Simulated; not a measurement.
Entries from a set of simulations; values are calculated unless marked as measured.

```
! title: ZrGe2P4 monolayer in a perpendicular field
! method: plane-wave DFT, PBE-D3(BJ), built-in PAW (and 4 further levels or steps)
! program: unnamed code
! settings of one run: cutoff 420 eV, 18×18×1 k-mesh, smearing width 0.05 eV, 1 layers, stack ZrGe2P4 monolayer
! cost: 12 runs, 9.7 min in all on 4 threads of Arm Neoverse V1, shared host (the runs of this entry)
! notes: The program’s warnings: xc potential rough in thin density. Semilocal functionals give gaps that are too small, and excitons are not included. The field series itself is without spin-orbit coupling. The outer anions sit over the metal atoms, one of several polytypes of such layers and not the lowest for every compound.
! gap without field: 0.0512 eV
! ionisation energy, upper face: 5.61 eV
! electron affinity, upper face: 5.56 eV
! equivalent conductor thickness, atoms held: 11.7 Å
! equivalent conductor thickness, atoms relaxed: 11.8 Å
! largest split over 2k that stays linear in k at 0.1 V/Å: 0.0254 eV Å
CELL_PARAMETERS angstrom
3.68106 0.00000 0.00000
-1.84053 3.18789 0.00000
0.00000 0.00000 27.72071
ATOMIC_POSITIONS crystal
P 0.00000 0.00000 0.32467
Ge 0.33333 0.66667 0.36224
P 0.33333 0.66667 0.44580
Zr 0.00000 0.00000 0.50000
P 0.33333 0.66667 0.55420
Ge 0.33333 0.66667 0.63776
P 0.00000 0.00000 0.67533
```

[Logs are printed without paths, hosts, clocks, repeated set-up lines and the standing remarks that a program may print on its own settings, such as how far it seeks lower states.]

[Hosts, paths, dates, database ids (printed as entryN), source tags and the programs' standing remarks are cut or masked in the printed files.]

[Maps of the electrostatic potential energy from the program leave out the sawtooth potential of an applied field or a dipole correction, so their vacuum need not be flat; planar profiles and work functions include it.]
